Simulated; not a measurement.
Records of electronic-structure calculations.

## Electronic structure of random alloy of the diamond Si-Ge line, x = 0.5 (64 atoms)

The cell holds 64 atoms: 32 Si and 32 Ge. Cell: a = 11.229 Å, b = 11.229 Å, c = 11.229 Å, α = 90.0°, β = 90.0°, γ = 90.0°. It derives from Si (diamond Si-Ge) and Ge, repeated 2×2×2. diamond Si-Ge: 64 atoms, 32 of 64 Si sites given to Ge at random, cell and internal coordinates interpolated linearly between the end members (Vegard's rule); not relaxed, displaced by a Gaussian of 0.02 A. Lattice constants are starting values near those of PBE.

* method: Kohn-Sham DFT, PBE, PAW (set soft_2), plane waves
* program: unnamed code
* settings: cutoff 420 eV, 1×1×1 k-mesh, Gaussian occupations, smearing width 0.05 eV, threads 4, repeats 1×1×1, PAW set soft 2
* cost: 1 run, 18 s in all on 4 threads of Arm Neoverse V2, shared host (the runs of this entry)
* notes: One k-point samples the zone, so gaps and level spacings can miss the band edges. The geometry was built by rule, was displaced at random and isn’t relaxed at this level: its force components are 0.35 eV/Å r.m.s. The host structure and its lattice constant were typed by rule, without a check against the phase diagram.
* free energy per atom: -2465.2461 eV/atom
* density: 3.78 g/cm³
* pressure: -0.06779 GPa
* r.m.s. force component: 0.3548 eV/Å
* spacing of highest filled and lowest empty level: 0.4546 eV
* wall time of the 1 DFT run: 18 s

The highest filled and lowest empty levels differ by 0.455 eV at Γ alone; the mesh holds the band edges only if they fold onto it, so the gap at this level can be narrower or closed, while semilocal functionals tend to narrow gaps against experiment. With the cutoffs above, all Ge atoms have 4 and all Si atoms have 4 bonded neighbours.

[Hosts, paths, dates, database ids (printed as entryN), source tags and the programs' standing remarks are cut or masked in the printed files.]
